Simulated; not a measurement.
**Stack of 1T-BiTeI under honeycomb PbTe, shifted by two thirds of the diagonal in a perpendicular field**

The cell holds 5 atoms: 1 I, 1 Bi, 2 Te and 1 Pb. Cell: a = 4.295 Å, b = 4.295 Å, c = 27.487 Å, α = 90.0°, β = 90.0°, γ = 120.0°. Regions: layer 1: 1T-BiTeI, 3 atoms (1 I, 1 Bi and 1 Te); layer 2: honeycomb PbTe, 2 atoms (1 Te and 1 Pb). Vacuum lies along c.

```xyz
5
Lattice="4.2952 0.0000 0.0000 -2.1476 3.7198 0.0000 0.0000 0.0000 27.4866" Properties=species:S:1:pos:R:3
I     2.1476    1.2399    9.0000
Bi    0.0000    0.0000   11.1027
Te    0.0000    2.4799   12.8603
Te    0.0000    2.4799   16.7840
Pb    0.0000    0.0000   18.4866
```

| Property | Result |
| --- | --- |
| method | plane-wave DFT, PBE-D3(BJ), built-in PAW (and 3 further levels or steps) |
| program | unnamed code |
| settings of one run | cutoff 420 eV, 12×12×1 k-mesh, smearing width 0.02585 eV, 2 layers |
| cost | 11 runs, 25 min in all on 4 threads of Arm Neoverse N1, shared host (the runs of this entry) |
| notes | The program’s warnings: xc potential rough in thin density. Semilocal functionals give gaps that are too small, and excitons are not included. The field series itself is without spin-orbit coupling. |
| gap without field | 1.30 eV |
| ionisation energy, upper face | 3.95 eV |
| electron affinity, upper face | 2.65 eV |
| step between the vacuum levels | -1.69 eV |
| equivalent conductor thickness, atoms held | 11.0 Å |
| largest split over 2k that stays linear in k at 0.1 V/Å | 1.33 eV Å |

The induced dipole equals that of a perfect conductor 11.00 Å thick, while the outer atoms lie 9.49 Å apart; an out-of-plane ε follows only once a thickness t is chosen, by 1 − 1/ε = 11.00 Å / t. The two faces differ: the vacuum level above lies 1.69 eV lower than the one below.

[Logs are printed without paths, hosts, clocks, repeated set-up lines and the standing remarks that a program may print on its own settings, such as how far it seeks lower states.]

[Hosts, paths, dates, database ids (printed as entryN), source tags and the programs' standing remarks are cut or masked in the printed files.]

[Maps of the electrostatic potential energy from the program leave out the sawtooth potential of an applied field or a dipole correction, so their vacuum need not be flat; planar profiles and work functions include it.]
